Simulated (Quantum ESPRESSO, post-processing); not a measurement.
# GaN/Ga(1-x)Al(x)N (10-10) interfaces, on the lattice of GaN, stepped through the share x of Al, part 6 of 9

Aim: how the results for GaN/Ga(1-x)Al(x)N (10-10) interfaces, on the lattice of GaN change with the share x of Al.

Quantum ESPRESSO 7.5; plane-wave DFT, PBE, GBRV ultrasoft pseudopotentials.

So far. Step 2 (Relaxing cell and ions of the reference):  The last row is no step: it is a fresh SCF in the final cell with a new plane-wave basis, +0 meV from the row before. Step 5 (Relaxing cell and ions, 0.25):  The last row is no step: it is a fresh SCF in the final cell with a new plane-wave basis, +3 meV from the row before.

### Step 11. Relaxing cell and ions, 0.5

System of this step: Ga(1-x)Al(x)N, x = 2/4, ordered (10-10) cell. Symmetry: P3m1, No. 156, trigonal system. Conventional cell: a = 3.218 Å, b = 3.218 Å, c = 5.242 Å, α = 90.00°, β = 90.00°, γ = 120.00°. Nearest to Al lie 4 N at 1.97 to 1.98 Å. Nearest to N lie 3 Ga at 1.97 Å and 1 Al at 1.98 Å. Ga has 4 N at 1.97 to 1.98 Å nearest. Nearest to N lie 3 Al at 1.97 Å and 1 Ga at 1.98 Å. Farther neighbours and most contacts between anions are not listed.

The input, m1.relax.in:

```
&control
  prefix = 'm1.relax'
  outdir = './out'
  pseudo_dir = './pseudo'
  nstep = 70
  forc_conv_thr = 0.0004
  calculation = 'vc-relax'
/
&system
  ibrav = 0
  nat = 8
  ntyp = 3
  ecutwfc = 48
  ecutrho = 240
  occupations = 'smearing'
  smearing = 'fd'
  degauss = 0.002
/
&electrons
  conv_thr = 1e-09
  mixing_beta = 0.4
  electron_maxstep = 120
/
&ions
/
&cell
  cell_dofree = 'z'
  press_conv_thr = 0.4
/
ATOMIC_SPECIES
  Al  26.9815  al_pbe_v1.uspp.F.UPF
  N   14.0070  n_pbe_v1.2.uspp.F.UPF
  Ga  69.7230  ga_pbe_v1.4.uspp.F.UPF
CELL_PARAMETERS angstrom
  3.21752206800000 0.00000000000000 0.00000000000000
  0.00000000000000 5.24166076800000 0.00000000000000
  0.00000000000000 0.00000000000000 5.57290628000000
ATOMIC_POSITIONS crystal
  Al  0.500000000000 0.500000000000 0.166666666700
  N   0.500000000000 0.877000000000 0.166666666700
  Ga  0.000000000000 0.000000000000 0.333333333300
  N   0.000000000000 0.377000000000 0.333333333300
  Al  0.000000000000 0.500000000000 0.666666666700
  N   0.000000000000 0.877000000000 0.666666666700
  Ga  0.500000000000 0.000000000000 0.833333333300
  N   0.500000000000 0.377000000000 0.833333333300
K_POINTS automatic
  5 3 3 0 0 0
```

Started as:

```console
$ OMP_NUM_THREADS=1 mpirun -n 4 pw.x -nk 2 -in m1.relax.in > m1.relax.out
```

The log of the run:

```text
[banner, memory and clock lines left out]
Program PWSCF v.7.5 starts
[...]
Message from routine setup:
[...]
number of electrons       =        64.00
     number of Kohn-Sham states=           38
     kinetic-energy cutoff     =      48.0000  Ry
     charge density cutoff     =     240.0000  Ry
[...]
number of k points=    15  Fermi-Dirac smearing, width (Ry)=  0.0020
[...]
Dense  grid:    39795 G-vectors     FFT dimensions: (  30,  50,  54)
[...]
Starting wfcs are   48 randomized atomic wfcs
[...]
estimated scf accuracy    <       6.32511017 Ry
[...]
estimated scf accuracy    <       0.36327774 Ry
[...]
estimated scf accuracy    <       0.04331764 Ry
[...]
estimated scf accuracy    <       0.00739567 Ry
[...]
estimated scf accuracy    <       0.00126052 Ry
[...]
estimated scf accuracy    <       0.00010199 Ry
[...]
estimated scf accuracy    <       0.00004513 Ry
[...]
estimated scf accuracy    <       0.00000208 Ry
[...]
estimated scf accuracy    <       0.00000008 Ry
[...]
estimated scf accuracy    <       0.00000007 Ry
[...]
estimated scf accuracy    <          1.4E-09 Ry
[...]
estimated scf accuracy    <          2.2E-09 Ry
[...]
the Fermi energy is     9.5458 ev
!    total energy              =    -925.18317661 Ry
     estimated scf accuracy    <          2.3E-10 Ry
     smearing contrib. (-TS)   =       0.00000000 Ry
     internal energy E=F+TS    =    -925.18317661 Ry
[...]
one-electron contribution =    -850.23137963 Ry
     hartree contribution      =     457.25017233 Ry
     xc contribution           =    -127.61024059 Ry
     ewald contribution        =    -404.59172871 Ry
     convergence has been achieved in  13 iterations
[...]
Total force =     0.072835     Total SCF correction =     0.000042
[...]
estimated scf accuracy    <       0.00161077 Ry
[...]
estimated scf accuracy    <       0.00009036 Ry
[...]
estimated scf accuracy    <       0.00002031 Ry
[...]
estimated scf accuracy    <       0.00000184 Ry
[...]
estimated scf accuracy    <       0.00000024 Ry
[...]
estimated scf accuracy    <       0.00000003 Ry
[...]
estimated scf accuracy    <          2.3E-09 Ry
[...]
the Fermi energy is     9.8552 ev
!    total energy              =    -925.19005226 Ry
     estimated scf accuracy    <          2.9E-10 Ry
     smearing contrib. (-TS)   =      -0.00000000 Ry
     internal energy E=F+TS    =    -925.19005226 Ry
[...]
one-electron contribution =    -845.85044884 Ry
     hartree contribution      =     455.40868896 Ry
     xc contribution           =    -127.67237572 Ry
     ewald contribution        =    -407.07591666 Ry
     convergence has been achieved in   8 iterations
[...]
Total force =     0.042849     Total SCF correction =     0.000043
[...]
estimated scf accuracy    <       0.00222664 Ry
[...]
estimated scf accuracy    <       0.00011993 Ry
[...]
estimated scf accuracy    <       0.00002588 Ry
[...]
estimated scf accuracy    <       0.00000311 Ry
[...]
estimated scf accuracy    <       0.00000033 Ry
[...]
estimated scf accuracy    <       0.00000006 Ry
[...]
estimated scf accuracy    <          5.1E-09 Ry
[...]
estimated scf accuracy    <          8.3E-10 Ry
[...]
the Fermi energy is    10.1518 ev
!    total energy              =    -925.19273593 Ry
     estimated scf accuracy    <          6.6E-11 Ry
     smearing contrib. (-TS)   =      -0.00000000 Ry
     internal energy E=F+TS    =    -925.19273593 Ry
[...]
one-electron contribution =    -840.94929462 Ry
     hartree contribution      =     453.25070016 Ry
     xc contribution           =    -127.72525393 Ry
     ewald contribution        =    -409.76888754 Ry
     convergence has been achieved in   9 iterations
[...]
Total force =     0.012469     Total SCF correction =     0.000022
[...]
estimated scf accuracy    <       0.00002719 Ry
[...]
estimated scf accuracy    <       0.00000362 Ry
[...]
estimated scf accuracy    <       0.00000040 Ry
[...]
estimated scf accuracy    <       0.00000005 Ry
[...]
estimated scf accuracy    <       0.00000001 Ry
[...]
estimated scf accuracy    <          3.6E-10 Ry
[...]
the Fermi energy is    10.1407 ev
!    total energy              =    -925.19286140 Ry
     estimated scf accuracy    <          6.8E-11 Ry
     smearing contrib. (-TS)   =      -0.00000000 Ry
     internal energy E=F+TS    =    -925.19286140 Ry
[...]
one-electron contribution =    -840.73097501 Ry
     hartree contribution      =     453.11673348 Ry
     xc contribution           =    -127.72113871 Ry
     ewald contribution        =    -409.85748115 Ry
     convergence has been achieved in   7 iterations
[...]
Total force =     0.005769     Total SCF correction =     0.000064
[...]
estimated scf accuracy    <       0.00001146 Ry
[...]
estimated scf accuracy    <       0.00000201 Ry
[...]
estimated scf accuracy    <       0.00000008 Ry
[...]
estimated scf accuracy    <       0.00000002 Ry
[...]
estimated scf accuracy    <          1.2E-09 Ry
[...]
estimated scf accuracy    <          1.5E-10 Ry
[...]
estimated scf accuracy    <          2.5E-11 Ry
[...]
the Fermi energy is    10.1364 ev
!    total energy              =    -925.19289380 Ry
     estimated scf accuracy    <          7.5E-13 Ry
     smearing contrib. (-TS)   =      -0.00000000 Ry
     internal energy E=F+TS    =    -925.19289380 Ry
[...]
one-electron contribution =    -840.67672961 Ry
     hartree contribution      =     453.08288659 Ry
     xc contribution           =    -127.71990319 Ry
     ewald contribution        =    -409.87914759 Ry
     convergence has been achieved in   8 iterations
[...]
Total force =     0.001971     Total SCF correction =     0.000004
[...]
estimated scf accuracy    <       0.00000156 Ry
[...]
estimated scf accuracy    <       0.00000024 Ry
[...]
estimated scf accuracy    <       0.00000002 Ry
[...]
estimated scf accuracy    <          3.3E-09 Ry
[...]
estimated scf accuracy    <          5.8E-10 Ry
[...]
estimated scf accuracy    <          1.7E-11 Ry
[...]
the Fermi energy is    10.1404 ev
!    total energy              =    -925.19289968 Ry
     estimated scf accuracy    <          2.9E-12 Ry
     smearing contrib. (-TS)   =      -0.00000000 Ry
     internal energy E=F+TS    =    -925.19289968 Ry
[...]
one-electron contribution =    -840.68031859 Ry
     hartree contribution      =     453.09328699 Ry
     xc contribution           =    -127.72119797 Ry
     ewald contribution        =    -409.88467011 Ry
     convergence has been achieved in   7 iterations
[...]
Total force =     0.001404     Total SCF correction =     0.000016
[...]
estimated scf accuracy    <       0.00000266 Ry
[...]
estimated scf accuracy    <       0.00000036 Ry
[...]
estimated scf accuracy    <       0.00000005 Ry
[...]
estimated scf accuracy    <          6.3E-09 Ry
[...]
estimated scf accuracy    <          1.3E-09 Ry
[...]
estimated scf accuracy    <          4.4E-11 Ry
[...]
the Fermi energy is    10.1476 ev
!    total energy              =    -925.19290434 Ry
     estimated scf accuracy    <          8.3E-12 Ry
     smearing contrib. (-TS)   =      -0.00000000 Ry
     internal energy E=F+TS    =    -925.19290434 Ry
[...]
one-electron contribution =    -840.69223546 Ry
     hartree contribution      =     453.11474471 Ry
     xc contribution           =    -127.72354173 Ry
     ewald contribution        =    -409.89187187 Ry
     convergence has been achieved in   7 iterations
[...]
Total force =     0.001195     Total SCF correction =     0.000018
[...]
estimated scf accuracy    <       0.00000047 Ry
[...]
estimated scf accuracy    <       0.00000007 Ry
[...]
estimated scf accuracy    <       0.00000001 Ry
[...]
estimated scf accuracy    <          1.4E-09 Ry
[...]
estimated scf accuracy    <          2.5E-10 Ry
[...]
the Fermi energy is    10.1495 ev
!    total energy              =    -925.19290616 Ry
     estimated scf accuracy    <          8.4E-12 Ry
     smearing contrib. (-TS)   =      -0.00000000 Ry
     internal energy E=F+TS    =    -925.19290616 Ry
[...]
one-electron contribution =    -840.69738905 Ry
     hartree contribution      =     453.12278229 Ry
     xc contribution           =    -127.72435197 Ry
     ewald contribution        =    -409.89394742 Ry
     convergence has been achieved in   6 iterations
[...]
Total force =     0.001074     Total SCF correction =     0.000007
[...]
estimated scf accuracy    <       0.00000066 Ry
[...]
estimated scf accuracy    <       0.00000013 Ry
[...]
estimated scf accuracy    <          9.2E-09 Ry
[...]
estimated scf accuracy    <          2.1E-09 Ry
[...]
estimated scf accuracy    <          1.4E-10 Ry
[...]
the Fermi energy is    10.1494 ev
!    total energy              =    -925.19290844 Ry
     estimated scf accuracy    <          9.7E-12 Ry
     smearing contrib. (-TS)   =      -0.00000000 Ry
     internal energy E=F+TS    =    -925.19290844 Ry
[...]
one-electron contribution =    -840.69934004 Ry
     hartree contribution      =     453.12697640 Ry
     xc contribution           =    -127.72481843 Ry
     ewald contribution        =    -409.89572636 Ry
     convergence has been achieved in   6 iterations
[...]
Total force =     0.000860     Total SCF correction =     0.000019
[...]
estimated scf accuracy    <       0.00000127 Ry
[...]
estimated scf accuracy    <       0.00000026 Ry
[...]
estimated scf accuracy    <       0.00000001 Ry
[...]
estimated scf accuracy    <          8.0E-10 Ry
[...]
estimated scf accuracy    <          7.3E-11 Ry
[...]
estimated scf accuracy    <          1.3E-11 Ry
[...]
```

It took 2.3 min on 4 MPI ranks of Arm Neoverse V1, shared host; peak memory 0.39 GiB; 9.2 min of CPU time.

The steps of the relaxation:

```tsv
step	energy less that of the first step (eV)	largest force (eV/Å)	volume (Å³)
1	0.0000	0.9695	93.99
2	-0.0935	0.5771	92.83
3	-0.1301	0.1382	91.82
4	-0.1318	0.0648	91.88
5	-0.1322	0.0257	91.89
6	-0.1323	0.0143	91.87
7	-0.1324	0.0152	91.83
8	-0.1324	0.0128	91.81
9	-0.1324	0.0092	91.81
10	-0.1324	0.0074	91.81
11	-0.1325	0.0036	91.82
12	-0.1281	0.0036	91.82
```

```tsv
cell as run	before	after	change
a (Å)	3.218	3.218	+0.0 %
b (Å)	5.242	5.242	+0.0 %
c (Å)	5.573	5.444	-2.3 %
volume (Å³/atom)	11.75	11.48	-2.3 %
```

The atoms that moved most (Å, as changes of fractional coordinates times the final cell):

```tsv
atom	dx	dy	dz	length
N2	0.000	-0.046	0.013	0.048
N6	0.000	-0.046	0.013	0.048
N4	0.000	0.041	-0.012	0.042
N8	0.000	0.041	-0.012	0.042
Ga3	0.000	0.007	-0.003	0.008
Ga7	0.000	0.007	-0.003	0.008
```

 The last row is no step: it is a fresh SCF in the final cell with a new plane-wave basis, +4 meV from the row before.

This step gave:

```
free energy  : -12587.8865 eV
Fermi energy : 10.01 eV
```

### Step 12. Ground state, 0.5

The input, m1.bulk.in:

```
&control
  prefix = 'm1.bulk'
  outdir = './out'
  pseudo_dir = './pseudo'
  calculation = 'scf'
  tprnfor = .true.
/
&system
  ibrav = 0
  nat = 8
  ntyp = 3
  ecutwfc = 40
  ecutrho = 200
  occupations = 'smearing'
  smearing = 'fd'
  degauss = 0.002
  nbnd = 36
/
&electrons
  conv_thr = 1e-09
  mixing_beta = 0.4
  electron_maxstep = 120
/
ATOMIC_SPECIES
  Al  26.9815  al_pbe_v1.uspp.F.UPF
  N   14.0070  n_pbe_v1.2.uspp.F.UPF
  Ga  69.7230  ga_pbe_v1.4.uspp.F.UPF
CELL_PARAMETERS angstrom
  3.21752206800000 0.00000000000000 0.00000000000000
  0.00000000000000 5.24166076800000 0.00000000000000
  0.00000000000000 0.00000000000000 5.44428705600000
ATOMIC_POSITIONS crystal
  Al  0.500000000000 0.499617054300 0.167104931400
  N   0.500000000000 0.868206158600 0.169035632800
  Ga  0.000000000000 0.001404182500 0.332703123000
  N   0.000000000000 0.384772611600 0.331156313700
  Al  0.000000000000 0.499617055600 0.667104932200
  N   0.000000000000 0.868206162100 0.669035626100
  Ga  0.500000000000 0.001404168500 0.832703124900
  N   0.500000000000 0.384772606800 0.831156315800
K_POINTS automatic
  10 6 6 0 0 0
```

Started as:

```console
$ OMP_NUM_THREADS=1 mpirun -n 4 pw.x -nk 4 -in m1.bulk.in > m1.bulk.out
```

The log of the run:

```text
[banner, memory and clock lines left out]
Program PWSCF v.7.5 starts
[...]
Message from routine setup:
[...]
number of electrons       =        64.00
     number of Kohn-Sham states=           36
     kinetic-energy cutoff     =      40.0000  Ry
     charge density cutoff     =     200.0000  Ry
[...]
number of k points=   120  Fermi-Dirac smearing, width (Ry)=  0.0020
[...]
Dense  grid:    29577 G-vectors     FFT dimensions: (  27,  45,  48)
[...]
Starting wfcs are   48 randomized atomic wfcs
[...]
estimated scf accuracy    <       6.37281743 Ry
[...]
estimated scf accuracy    <       0.37836312 Ry
[...]
estimated scf accuracy    <       0.04335881 Ry
[...]
estimated scf accuracy    <       0.00755799 Ry
[...]
estimated scf accuracy    <       0.00092089 Ry
[...]
estimated scf accuracy    <       0.00009926 Ry
[...]
estimated scf accuracy    <       0.00004602 Ry
[...]
estimated scf accuracy    <       0.00000382 Ry
[...]
estimated scf accuracy    <       0.00000033 Ry
[...]
estimated scf accuracy    <       0.00000023 Ry
[...]
estimated scf accuracy    <          1.3E-09 Ry
[...]
the Fermi energy is    10.0635 ev
!    total energy              =    -925.18821728 Ry
     estimated scf accuracy    <          3.1E-10 Ry
     smearing contrib. (-TS)   =      -0.00000000 Ry
     internal energy E=F+TS    =    -925.18821728 Ry
[...]
one-electron contribution =    -840.69033033 Ry
     hartree contribution      =     453.12188280 Ry
     xc contribution           =    -127.72413182 Ry
     ewald contribution        =    -409.89563792 Ry
     convergence has been achieved in  12 iterations
[...]
Total force =     0.000135     Total SCF correction =     0.000067
[...]
```

Run time: 62 s. Hardware: 4 MPI ranks; peak memory 0.5 GiB; 4.2 min of CPU time.

Numbers from this step:

```
free energy                          : -12587.8270 eV
Fermi energy                         : 10.06 eV
valence top, on the run's zero       : 8.589 eV
conduction bottom, on the run's zero : 10.98 eV
gap by band count                    : 2.389 eV
```

### Step 13. SCF with pw.x, 0.5

System of this step: GaN/Ga(1-x)Al(x)N (10-10) superlattice, x = 2/4. The cell holds 32 atoms: 12 Ga, 16 N and 4 Al. Its edges and angles: a = 3.218 Å, b = 5.242 Å, c = 22.034 Å, α = 90.0°, β = 90.0°, γ = 90.0°. The structure's axis is c.

The input, m1.scf.in:

```
&control
  prefix = 'm1.scf'
  outdir = './out'
  pseudo_dir = './pseudo'
  calculation = 'scf'
  tprnfor = .true.
/
&system
  ibrav = 0
  nat = 32
  ntyp = 3
  ecutwfc = 40
  ecutrho = 200
  occupations = 'smearing'
  smearing = 'fd'
  degauss = 0.002
/
&electrons
  conv_thr = 1e-08
  mixing_beta = 0.4
  electron_maxstep = 160
  mixing_mode = 'TF'
  mixing_ndim = 12
/
ATOMIC_SPECIES
  Ga  69.7230  ga_pbe_v1.4.uspp.F.UPF
  N   14.0070  n_pbe_v1.2.uspp.F.UPF
  Al  26.9815  al_pbe_v1.uspp.F.UPF
CELL_PARAMETERS angstrom
  3.21752206800000 0.00000000000000 0.00000000000000
  0.00000000000000 5.24166076800000 0.00000005600000
  0.00000000000000 0.00000000000000 22.03438667200000
ATOMIC_POSITIONS crystal
  Ga  0.500000000000 0.500139361300 0.000000000000
  N   0.500000000000 0.876860436800 -0.000000314909
  Ga  0.000000000000 0.000139495500 0.042152666133
  N   0.000000000000 0.376860640500 0.042152886906
  Ga  0.000000000000 0.500139531900 0.126459232997
  N   0.000000000000 0.876860670000 0.126459015892
  Ga  0.500000000000 0.000139393900 0.168611901634
  N   0.500000000000 0.376860470200 0.168612216139
  Ga  0.500000000000 0.500139361300 0.252918602317
  N   0.500000000000 0.876860436800 0.252918287408
  Ga  0.000000000000 0.000139495500 0.295071268451
  N   0.000000000000 0.376860640500 0.295071489223
  Ga  0.000000000000 0.500139531900 0.379377835314
  N   0.000000000000 0.876860670000 0.379377618209
  Ga  0.500000000000 0.000139393900 0.421530503952
  N   0.500000000000 0.376860470200 0.421530818456
  Al  0.500000000000 0.499617054300 0.505837204634
  N   0.500000000000 0.868206158600 0.506314245035
  Ga  0.000000000000 0.001404182500 0.546753437269
  N   0.000000000000 0.384772611600 0.546371249465
  Al  0.000000000000 0.499617055600 0.629377903674
  N   0.000000000000 0.868206162100 0.629854942221
  Ga  0.500000000000 0.001404168500 0.670294136580
  N   0.500000000000 0.384772606800 0.669911948825
  Al  0.500000000000 0.499617054300 0.752918602317
  N   0.500000000000 0.868206158600 0.753395642718
  Ga  0.000000000000 0.001404182500 0.793834834952
  N   0.000000000000 0.384772611600 0.793452647148
  Al  0.000000000000 0.499617055600 0.876459301356
  N   0.000000000000 0.868206162100 0.876936339904
  Ga  0.500000000000 0.001404168500 0.917375534262
  N   0.500000000000 0.384772606800 0.916993346508
K_POINTS automatic
  6 5 1 0 0 0
```

Started as:

```console
$ OMP_NUM_THREADS=1 mpirun -n 4 pw.x -nk 2 -in m1.scf.in > m1.scf.out
```

The log of the run:

```text
[banner, memory and clock lines left out]
Program PWSCF v.7.5 starts
[...]
Message from routine setup:
[...]
number of electrons       =       320.00
     number of Kohn-Sham states=          192
     kinetic-energy cutoff     =      40.0000  Ry
     charge density cutoff     =     200.0000  Ry
[...]
number of k points=    12  Fermi-Dirac smearing, width (Ry)=  0.0020
[...]
Dense  grid:   119885 G-vectors     FFT dimensions: (  27,  45, 192)
[...]
Starting wfcs are  224 randomized atomic wfcs
[...]
estimated scf accuracy    <    2738.33578098 Ry
[...]
estimated scf accuracy    <     175.62256453 Ry
[...]
estimated scf accuracy    <      55.32948844 Ry
[...]
estimated scf accuracy    <      11.12904625 Ry
[...]
estimated scf accuracy    <      10.02503542 Ry
[...]
estimated scf accuracy    <       5.59219539 Ry
[...]
estimated scf accuracy    <       2.00546927 Ry
[...]
negative rho (up, down):  4.765E-04 0.000E+00
[...]
estimated scf accuracy    <       1.01836895 Ry
[...]
negative rho (up, down):  3.349E-04 0.000E+00
[...]
estimated scf accuracy    <       0.37891683 Ry
[...]
negative rho (up, down):  2.708E-05 0.000E+00
[...]
estimated scf accuracy    <       0.18160172 Ry
[...]
estimated scf accuracy    <       0.10286032 Ry
[...]
estimated scf accuracy    <       0.05251688 Ry
[...]
estimated scf accuracy    <       0.01926725 Ry
[...]
estimated scf accuracy    <       0.00849972 Ry
[...]
estimated scf accuracy    <       0.00142098 Ry
[...]
estimated scf accuracy    <       0.00048902 Ry
[...]
estimated scf accuracy    <       0.00018573 Ry
[...]
estimated scf accuracy    <       0.00023023 Ry
[...]
estimated scf accuracy    <       0.00004224 Ry
[...]
estimated scf accuracy    <       0.00009633 Ry
[...]
estimated scf accuracy    <       0.00007186 Ry
[...]
estimated scf accuracy    <       0.00001431 Ry
[...]
estimated scf accuracy    <       0.00000896 Ry
[...]
estimated scf accuracy    <       0.00000582 Ry
[...]
estimated scf accuracy    <       0.00000446 Ry
[...]
estimated scf accuracy    <       0.00000227 Ry
[...]
estimated scf accuracy    <       0.00000122 Ry
[...]
estimated scf accuracy    <       0.00000046 Ry
[...]
estimated scf accuracy    <       0.00000014 Ry
[...]
estimated scf accuracy    <       0.00000005 Ry
[...]
estimated scf accuracy    <       0.00000002 Ry
[...]
the Fermi energy is    10.8132 ev
!    total energy              =   -5334.75914770 Ry
     estimated scf accuracy    <          7.0E-09 Ry
     smearing contrib. (-TS)   =      -0.00000000 Ry
     internal energy E=F+TS    =   -5334.75914770 Ry
[...]
one-electron contribution =   -5805.40017767 Ry
     hartree contribution      =    3066.10085479 Ry
     xc contribution           =    -687.84782387 Ry
     ewald contribution        =   -1907.61200096 Ry
     convergence has been achieved in  32 iterations
[...]
Total force =     0.059776     Total SCF correction =     0.000586
[...]
```

Elapsed: 13 min, on 4 MPI ranks; peak memory 1.3 GiB.

Read from the output:

- free energy: -72583.0958 eV
- Fermi energy: 10.81 eV

### Step 14. The line-up

This step gave:

| Quantity | Value |
| --- | --- |
| mean potential in the stack, first crystal | 3.929 eV |
| slope of the running mean in the stack, first crystal | -1.81e-4 eV/Å |
| mean potential in the stack, second crystal | 3.895 eV |
| valence top over the bulk's mean potential, second crystal | 5.500 eV |
| conduction bottom over the bulk's mean potential, second crystal | 7.889 eV |
| slope of the running mean in the stack, second crystal | 3.88e-4 eV/Å |
| period along the stack, second crystal | 5.444 Å |

(Part 6 of 9 ends here.)

[Logs are printed without paths, hosts, clocks, repeated set-up lines and the standing remarks that a program may print on its own settings, such as how far it seeks lower states.]

[Hosts, paths, dates, database ids (printed as entryN), source tags and the programs' standing remarks are cut or masked in the printed files.]

[Maps of the electrostatic potential energy from the unnamed code leave out the sawtooth potential of an applied field or a dipole correction, so their vacuum need not be flat; planar profiles and work functions include it.]
